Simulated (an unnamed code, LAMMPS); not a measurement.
# Glassy 63SiO2-22Al2O3-15ZnO (mol %) (89 atoms) in motion, part 3 of 3

Wanted: a short trajectory of glassy 63SiO2-22Al2O3-15ZnO (mol %) (89 atoms) with its pair distributions.

unnamed code; Kohn-Sham DFT, PBE, PAW (set soft_2), plane waves.

The cell: 17 Si, 12 Al, 4 Zn and 56 O. The quench rate of 20 K/ps far exceeds what a furnace or splat quench reaches. The network of bonds at the start is that of the classical potential that made the cell. Only the Γ point is sampled, in a cell whose shortest periodic width is 10 Å.

So far, density (g/cm³): step 5 (local order late in the run) 2.93.

### 6. Single point at the last frame

The last frame is solved once more, with the analyses that the dynamics left out.

Contents of input.yaml:

```yaml
crystal:
  lattice:
    - [10.35762, 0.0, 0.0]
    - [0.0, 10.35762, 0.0]
    - [0.0, 0.0, 10.35762]
  atoms:
    - { symbol: Si, position: [0.0981, 0.78386, 0.88889] }
    - { symbol: Si, position: [0.92821, 0.43359, 0.87767] }
    - { symbol: Si, position: [0.37691, 0.8748, 0.41108] }
    - { symbol: Si, position: [0.8683, 0.61758, 0.38845] }
    - { symbol: Si, position: [0.83729, 0.77302, 0.9699] }
    - { symbol: Si, position: [0.38019, 0.17584, 0.31348] }
    - { symbol: Si, position: [0.29575, 0.87015, 0.68078] }
    - { symbol: Si, position: [0.75843, 0.00167, 0.15153] }
    - { symbol: Si, position: [0.40517, 0.58077, 0.659] }
    - { symbol: Si, position: [0.69994, 0.40955, 0.0255] }
    - { symbol: Si, position: [0.31121, 0.55794, 0.92103] }
    - { symbol: Si, position: [0.88582, 0.2526, 0.21352] }
    - { symbol: Si, position: [0.02187, 0.14997, 0.82594] }
    - { symbol: Si, position: [0.61741, 0.61117, 0.22517] }
    - { symbol: Si, position: [0.51162, 0.99956, 0.8312] }
    - { symbol: Si, position: [0.51378, 0.18395, 0.05761] }
    - { symbol: Si, position: [0.50329, 0.42654, 0.42435] }
    - { symbol: Al, position: [0.13455, 0.35062, 0.34859] }
    - { symbol: Al, position: [0.712, 0.23668, 0.47906] }
    - { symbol: Al, position: [0.99255, 0.58354, 0.13687] }
    - { symbol: Al, position: [0.89706, 0.91347, 0.42112] }
    - { symbol: Al, position: [0.45685, 0.79894, 0.05984] }
    - { symbol: Al, position: [0.03963, 0.50526, 0.58573] }
    - { symbol: Al, position: [0.2032, 0.61766, 0.35522] }
    - { symbol: Al, position: [0.9869, 0.19748, 0.55418] }
    - { symbol: Al, position: [0.57266, 0.70554, 0.83941] }
    - { symbol: Al, position: [0.64586, 0.95024, 0.45242] }
    - { symbol: Al, position: [0.79138, 0.04738, 0.68472] }
    - { symbol: Al, position: [0.19439, 0.82412, 0.17531] }
    - { symbol: Zn, position: [0.15659, 0.32341, 0.01476] }
    - { symbol: Zn, position: [0.1661, 0.03385, 0.40301] }
    - { symbol: Zn, position: [0.7192, 0.5449, 0.62412] }
    - { symbol: Zn, position: [0.07109, 0.0438, 0.08618] }
    - { symbol: O, position: [0.0858, 0.19161, 0.69434] }
    - { symbol: O, position: [0.56759, 0.60822, 0.70259] }
    - { symbol: O, position: [0.93328, 0.27408, 0.86299] }
    - { symbol: O, position: [0.01844, 0.47412, 0.00296] }
    - { symbol: O, position: [0.32791, 0.88329, 0.10033] }
    - { symbol: O, position: [0.88185, 0.7056, 0.09982] }
    - { symbol: O, position: [0.94983, 0.76601, 0.85221] }
    - { symbol: O, position: [0.19083, 0.6537, 0.89314] }
    - { symbol: O, position: [0.23347, 0.46078, 0.31054] }
    - { symbol: O, position: [0.10224, 0.94328, 0.25644] }
    - { symbol: O, position: [0.52711, 0.85979, 0.90622] }
    - { symbol: O, position: [0.7842, 0.91232, 0.02705] }
    - { symbol: O, position: [0.38192, 0.01796, 0.34399] }
    - { symbol: O, position: [0.57388, 0.32316, 0.01221] }
    - { symbol: O, position: [0.63863, 0.40504, 0.50212] }
    - { symbol: O, position: [0.75405, 0.94608, 0.30433] }
    - { symbol: O, position: [0.35906, 0.7239, 0.68696] }
    - { symbol: O, position: [0.03727, 0.28854, 0.21566] }
    - { symbol: O, position: [0.62324, 0.08461, 0.13034] }
    - { symbol: O, position: [0.03652, 0.34997, 0.49809] }
    - { symbol: O, position: [0.67144, 0.54639, 0.09497] }
    - { symbol: O, position: [0.71818, 0.61966, 0.35531] }
    - { symbol: O, position: [0.44541, 0.647, 0.94993] }
    - { symbol: O, position: [0.46337, 0.10824, 0.92812] }
    - { symbol: O, position: [0.88039, 0.57864, 0.5497] }
    - { symbol: O, position: [0.93428, 0.75933, 0.38607] }
    - { symbol: O, position: [0.8814, 0.10477, 0.14843] }
    - { symbol: O, position: [0.82537, 0.24844, 0.35159] }
    - { symbol: O, position: [0.5225, 0.49345, 0.28193] }
    - { symbol: O, position: [0.99512, 0.04408, 0.47481] }
    - { symbol: O, position: [0.46405, 0.27923, 0.39487] }
    - { symbol: O, position: [0.22857, 0.20327, 0.35909] }
    - { symbol: O, position: [0.63643, 0.04774, 0.74998] }
    - { symbol: O, position: [0.72601, 0.71801, 0.88197] }
    - { symbol: O, position: [0.27295, 0.89564, 0.52742] }
    - { symbol: O, position: [0.40219, 0.97525, 0.71983] }
    - { symbol: O, position: [0.12224, 0.14828, 0.94593] }
    - { symbol: O, position: [0.57134, 0.75197, 0.17601] }
    - { symbol: O, position: [0.91898, 0.03608, 0.79307] }
    - { symbol: O, position: [0.08849, 0.86121, 0.02303] }
    - { symbol: O, position: [0.81719, 0.3415, 0.10443] }
    - { symbol: O, position: [0.34161, 0.49715, 0.77016] }
    - { symbol: O, position: [0.39543, 0.1945, 0.16169] }
    - { symbol: O, position: [0.15023, 0.60617, 0.52128] }
    - { symbol: O, position: [0.13379, 0.66189, 0.1971] }
    - { symbol: O, position: [0.31195, 0.76136, 0.3231] }
    - { symbol: O, position: [0.51953, 0.83826, 0.46422] }
    - { symbol: O, position: [0.40423, 0.51836, 0.50863] }
    - { symbol: O, position: [0.991, 0.49533, 0.75045] }
    - { symbol: O, position: [0.29366, 0.4486, 0.02749] }
    - { symbol: O, position: [0.60483, 0.1086, 0.47334] }
    - { symbol: O, position: [0.79234, 0.92706, 0.55547] }
    - { symbol: O, position: [0.94098, 0.52815, 0.28662] }
    - { symbol: O, position: [0.82171, 0.19605, 0.60796] }
    - { symbol: O, position: [0.76877, 0.45756, 0.88684] }
    - { symbol: O, position: [0.1702, 0.86274, 0.76726] }
kpoints:
  mp_grid: { grid: [1, 1, 1] }
hamiltonian:
  xc: pbe
scf:
  occupations: { method: fixed }
output:
  forces: true
  stress: true
  populations: true
  dos:
    method: { smearing: { sigma: 0.1 } }
    de: 0.1
    projected: { site_lists: { Al: [Al], O: [O], Si: [Si], Zn: [Zn] } }
  eigenvalues: true
  write_density: true
  write_potential: true
  volumetric_format: npy
  elf: true
```

The run is started by

```console
dft run input.yaml --threads 4 --pin off --max-ram 8192MiB --backend cpu --events-out ev --progress --plain --runs-dir out
```

Numbers of over 12 decimals in the logs are rounded to 6 here.

Output:

```text
[...]
Crystal: 89 atoms, lattice volume = 1111.168 Å³
Basis set: ecut = 420 eV, 21823 PW (Γ), exchange–correlation on 144×144×144 points (8 copies of the dense FFT grid, shifted against one another)
Bands: 333, of which v1, the nominal top of the filled ones, is band 244 counted from 1 (243 counted from 0)
Symmetry: 1 space group operations
[...]
k-points: 1
[...]
SCF iter   1: F=—  HF=-62398.969928 eV  |F-HF|=—  |Δ(HF+E_count)|=         —  Δρ=2.26e-3  dr2=6.01e-2  ethr=1.77e-3  ⟨swp⟩=5.0  Hψ=1209  notcnv=0  defer=87
[...]
SCF iter  10: F=-62398.979186 eV  HF=-62398.979186 eV  |F-HF|=1.89e-8  |Δ(HF+E_count)|=   4.86e-8  Δρ=1.56e-6  dr2=2.69e-8  ethr=2.05e-11  ⟨swp⟩=19.0  Hψ=3111  notcnv=0
SCF 1 converged in 10 iterations: F = -62398.979186 eV  dr2 = 2.69e-8
[...]
WARN: The input density's exchange-correlation potential varies sharply where the density is thin. Do not read a vacuum level from v_tot or v_xc, or from such a field of the output density. On a cell that repeats whose density bears no net charge and no dipole along the vacuum's axis use v_es (v_loc + v_h of the components); [...]
SCF converged after 10 iterations
Free energy (F): -62398.979186 eV
[...]
Internal energy: -62398.979186 eV  (E = F + TS)
E sigma→0 (E₀):  -62398.979186 eV
Fermi energy:    4.011177 eV
[...]
--- Forces (eV/Å), atoms counted from 1 ---
  atom   1  Si     1.70232886     0.36236846    -1.18369576
  atom   2  Si     0.50218292    -1.57062692    -1.37822347
  atom   3  Si     1.61182832    -0.87779293    -0.39324155
  atom   4  Si     1.05947924     1.58163112     1.05495280
  atom   5  Si     0.76075075     0.57041564    -0.65313269
  atom   6  Si    -1.31491237    -0.27664045     1.86097025
  atom   7  Si     0.22806377    -1.01570886     0.21111652
  atom   8  Si    -0.53725350     0.36255027     0.19404896
  atom   9  Si     1.30025165    -0.59337480    -1.75431723
  atom  10  Si     1.72824965     1.43823547    -0.09216518
  atom  11  Si     0.34057589    -0.47492180    -0.84556178
  atom  12  Si     0.53367028     0.21229405    -1.12410027
  atom  13  Si    -1.87051256     0.35231883    -1.31753812
  atom  14  Si     0.36660365    -0.51728212     1.59290502
[...]
atom  88  O     -0.11580151    -0.47913332     0.53917380
  atom  89  O     -0.95890646     0.58527493     0.61520824
  max |Σ_I F_I| component: 6.39e-5 eV/Å
--- Stress (GPa, compression-positive) ---
        5.630378      -0.254727      -0.481753
       -0.254731       3.911295      -1.101513
       -0.481755      -1.101516       1.161461
  P = ⅓ Tr σ = 3.5677 GPa (35.677 kbar)
--- Band table (eV) ---
[...]
--- Löwdin populations: 89 sites ---
  site symbol       q [e]
     0     Si      2.2590
     1     Si      2.3242
     2     Si      2.2894
[...]
88      O      6.7690
  spilling = 0.011246 (of n_electrons = 488.000000)
```

It took 13 s on 4 threads of Arm Neoverse V2, shared host; peak memory 1.4 GiB; 50 s of CPU time.

The program notes that the exchange-correlation potential is rough where the density is thin.

The run gave:

```yaml
free_energy: -62398.9792 eV
free_energy_per_atom: -701.1121 eV/atom
scf_cycles: 10
pressure: 3.568 GPa
r_m_s_force_component: 0.8636 eV/Å
longest_force: 4.249 eV/Å
fermi_energy: 4.011 eV
spacing_of_highest_filled_and_lowest_empty_level: 3.272 eV
spilling_of_the_projection: 0.01125
```

Neighbours are counted within 2.12 Å (O-Si), 2.23 Å (O-Al), 2.38 Å (O-Zn), the cutoffs taken from the dynamics.

Length of the force by element and coordination:

```csv
element,coordination,atoms,mean length of the force (eV/Å),spread,least,most
Al,all,12,1.38,0.974,0.355,4.25
Al,4,11,1.37,1.02,0.355,4.25
Al,5,1,1.56,0,1.56,1.56
O,all,56,1.21,0.595,0.384,3.31
O,2,36,1.27,0.644,0.384,3.31
O,3,20,1.10,0.474,0.401,1.99
Si,all,17,1.78,0.548,0.677,2.57
Zn,all,4,0.909,0.422,0.449,1.60
Zn,3,2,0.613,0.164,0.449,0.777
Zn,4,1,1.60,0,1.60,1.60
Zn,5,1,0.815,0,0.815,0.815
```

Löwdin charges by element and coordination (they lack the spilled electrons, 0.062 e an atom on average):

```csv
element,coordination,atoms,mean charge (e),spread,least,most
Al,all,12,1.35,0.0372,1.24,1.39
Al,4,11,1.36,0.0204,1.32,1.39
Al,5,1,1.24,0,1.24,1.24
O,all,56,-0.827,0.0567,-1.02,-0.730
O,2,36,-0.809,0.0452,-0.902,-0.730
O,3,20,-0.861,0.0594,-1.02,-0.776
Si,all,17,1.74,0.0331,1.68,1.79
Zn,all,4,1.51,0.0196,1.49,1.54
Zn,3,2,1.51,0.0155,1.49,1.52
Zn,4,1,1.50,0,1.50,1.50
Zn,5,1,1.54,0,1.54,1.54
```

Density of states as counts of states in windows of 1 eV (from the Fermi level), total and the larger projections:

```csv
from (eV),to (eV),total,O p,Zn d,Si p
-14,-11,0.0,0.0,0.0,0.0
-11,-10,0.4,0.3,0.0,0.0
-10,-9,5.9,3.9,0.0,0.2
-9,-8,11.7,8.0,0.1,0.8
-8,-7,15.0,10.3,0.7,1.4
-7,-6,31.3,20.2,4.9,3.3
-6,-5,49.4,25.4,17.1,3.1
-5,-4,51.6,33.3,10.5,2.6
-4,-3,53.6,43.8,3.3,1.8
-3,-2,61.0,54.9,1.5,1.2
-2,-1,58.3,54.1,1.0,0.7
-1,0,35.5,33.1,0.7,0.3
0,1,2.2,2.1,0.0,0.0
1,3,0.0,0.0,0.0,0.0
3,4,2.1,0.1,0.0,0.0
4,5,3.9,0.7,0.0,0.2
```

With fixed occupations the program's Fermi level is the highest filled level; weight inside the gap is the broadening of levels at its edges.

Between -21 and -14 eV lie 112 more states.

The levels nearest the highest filled one (over half full), pooled over k-points and spins:

```csv
level less the highest filled one (eV),occupation
-0.370,2
-0.349,2
-0.199,2
-0.174,2
-0.014,2
0,2
3.27,0
4.12,0
4.81,0
5.23,0
5.55,0
5.71,0
```

ELF in the ab plane at fractional z = 0.403, with atoms of Si and Al and Zn and O within 0.2 Å of it. It is the smooth field of the valence electrons, not physical close to the nuclei.

Values, 13 rows by 16 columns, each cell a mean:
```
0.24 0.11 0.13 0.12 0.13 0.43 0.60 0.28 0.23 0.17 0.05 0.37 0.33 0.16 0.06 0.33
0.12 0.04 0.04 0.05 0.16 0.14 0.17 0.61 0.75 0.66 0.15 0.19 0.16 0.10 0.20 0.32
0.59 0.07 0.01 0.12 0.45 0.64 0.29 0.54 0.77 0.59 0.11 0.02 0.05 0.44 0.77 0.76
0.55 0.07 0.09 0.19 0.59 0.61 0.22 0.09 0.23 0.09 0.19 0.43 0.24 0.43 0.76 0.75
0.10 0.20 0.37 0.06 0.15 0.14 0.03 0.01 0.01 0.10 0.68 0.83 0.72 0.21 0.30 0.35
0.08 0.18 0.27 0.11 0.11 0.07 0.19 0.10 0.12 0.07 0.42 0.75 0.62 0.18 0.17 0.25
0.06 0.07 0.21 0.46 0.39 0.08 0.23 0.18 0.27 0.18 0.10 0.10 0.09 0.09 0.16 0.15
0.33 0.30 0.19 0.57 0.45 0.07 0.16 0.21 0.12 0.33 0.49 0.24 0.02 0.02 0.02 0.08
0.59 0.53 0.06 0.19 0.11 0.08 0.60 0.77 0.64 0.20 0.28 0.15 0.36 0.53 0.19 0.16
0.16 0.14 0.38 0.78 0.63 0.21 0.69 0.61 0.75 0.18 0.09 0.27 0.81 0.83 0.59 0.08
0.08 0.06 0.44 0.79 0.77 0.36 0.35 0.48 0.22 0.38 0.51 0.20 0.54 0.66 0.35 0.08
0.53 0.16 0.12 0.22 0.23 0.29 0.47 0.15 0.31 0.78 0.71 0.28 0.06 0.06 0.13 0.51
0.63 0.16 0.01 0.05 0.15 0.65 0.81 0.41 0.13 0.52 0.39 0.16 0.13 0.08 0.36 0.77
```
Columns run along a (10.4 Å), rows up along b (10.4 Å). Atoms in or near the plane, at fractional coordinates: Si at (0.38, 0.87), Si at (0.87, 0.62), Al at (0.90, 0.91), Zn at (0.17, 0.03), O at (0.93, 0.76), O at (0.46, 0.28).

Electrostatic potential energy in the ab plane at fractional z = 0.403, with atoms of Si and Al and Zn and O within 0.2 Å of it. With pseudopotentials it is smooth inside the atoms' cores, unlike the true potential.

Ten even steps from '0' (-40 eV) to '9' (10 eV), each cell a mean:
```
89864357886678997555578865557
89998888751137887555578756766
89999998710005888766788756766
99999999730016668988899876667
99999999874468889999999997325
89999999988889999999999996102
99998888999999999999999886325
99987666899999999999888732368
99986555789999999998436400048
99986555789999999998546400048
99987667899999999999988743478
99999889999987667899999888899
99999999999873004799999999999
99877899999850002789999999999
98655689999872004789999999999
98655579999974357899999999999
98765689999830168988788889999
99888878999720169987667447999
99999633788765699987667558999
99999734787678999998778999999
99988778887788999999999999999
99863357898889999889999999999
89730026898789999988999999998
89730026886579998766789987788
```
Columns run along a (10.4 Å; values clipped at the 3rd and 97th percentile), rows up along b (10.4 Å). Atoms in or near the plane, at fractional coordinates: Si at (0.38, 0.87), Si at (0.87, 0.62), Al at (0.90, 0.91), Zn at (0.17, 0.03), O at (0.93, 0.76), O at (0.46, 0.28).

Mean Löwdin charges: Al +1.35, O -0.83, Si +1.74, Zn +1.51 e (they miss 1.1 % of the electrons, so they add up to more than the cell's charge).

The surroundings of O43, whose charge lies farthest from its element's mean, nearest first, numbered as they follow in the input and with coordinates relative to it.

```csv
atom,x,y,z,distance (Å),bonds,Löwdin charge (e),Fx,Fy,Fz (eV/Å)
O43,0.00,0.00,0.00,0.00,3,-1.02,0.04,0.63,-0.72
Al29,0.95,-1.23,-0.84,1.77,5,1.24,-1.47,-0.51,-0.05
Zn31,0.66,0.94,1.52,1.90,5,1.54,-0.73,-0.36,0.02
Zn33,-0.32,1.04,-1.76,2.07,4,1.50,-0.14,-1.09,1.16
O73,-0.14,-0.85,-2.42,2.57,3,-0.88,0.87,0.16,0.48
O63,-1.11,1.04,2.26,2.73,3,-0.92,0.38,0.66,-0.11
Al21,-2.13,-0.31,1.71,2.74,4,1.37,0.69,0.87,-0.22
O59,-1.74,-1.91,1.34,2.91,2,-0.83,0.19,-0.52,0.00
```

The column of bonds counts only the pairs O-Si within 2.12 Å, O-Al within 2.23 Å, O-Zn within 2.38 Å; other neighbours, such as metal atoms beside each other in a compound, aren't counted, and periodic images can show an atom twice.

### 7. What came out

```
mean temperature, second half                    : 302.9 K
temperature swing, second half                   : 21.27 K
mean pressure, second half                       : 3.931 GPa
free energy per atom                             : -701.1121 eV/atom
pressure                                         : 3.568 GPa
r.m.s. force component                           : 0.8636 eV/Å
gap (highest filled to lowest empty level) : 3.272 eV
wall time of the 3 DFT runs                      : 34 min
```

In words: Over the second half of 364 fs the temperature averages 303 K with swings of 21 K r.m.s. The count of bonds goes from 131 in the first frame to 132 in the last, by one set of cutoffs: 2 pairs passed out of them and 3 came within. The run spans 0.36 ps, too short for its means to be equilibrium values. With the cutoffs above, 92 % of Al atoms have 4, 64 % of O atoms have 2, all Si atoms have 4 and 50 % of Zn atoms have 3 bonded neighbours. Counting bonds to Si and Al alone, not to Zn, 80 % of the oxygens join two of these atoms and 5 % one; 14 % join three. Filled and empty levels are parted by 3.27 eV (at Γ alone); a semilocal functional tends to put such gaps too low. In a disordered cell it changes from sample to sample, and tail or defect levels can set it.

What to keep in mind: The starting topology of bonds comes from the classical model; in DFT 2 of its 131 bonded pairs passed out of the cutoffs and 3 came within them. The stress is far from hydrostatic: its diagonal is 5.6, 3.9, 1.2 GPa, compression counted positive. The pressure of 3.6 GPa is that of one thermal frame at a volume set beforehand, without the kinetic term.

[Logs are printed without paths, hosts, clocks, repeated set-up lines and the standing remarks that a program may print on its own settings, such as how far it seeks lower states.]

[Hosts, paths, dates, database ids (printed as entryN), source tags and the programs' standing remarks are cut or masked in the printed files.]
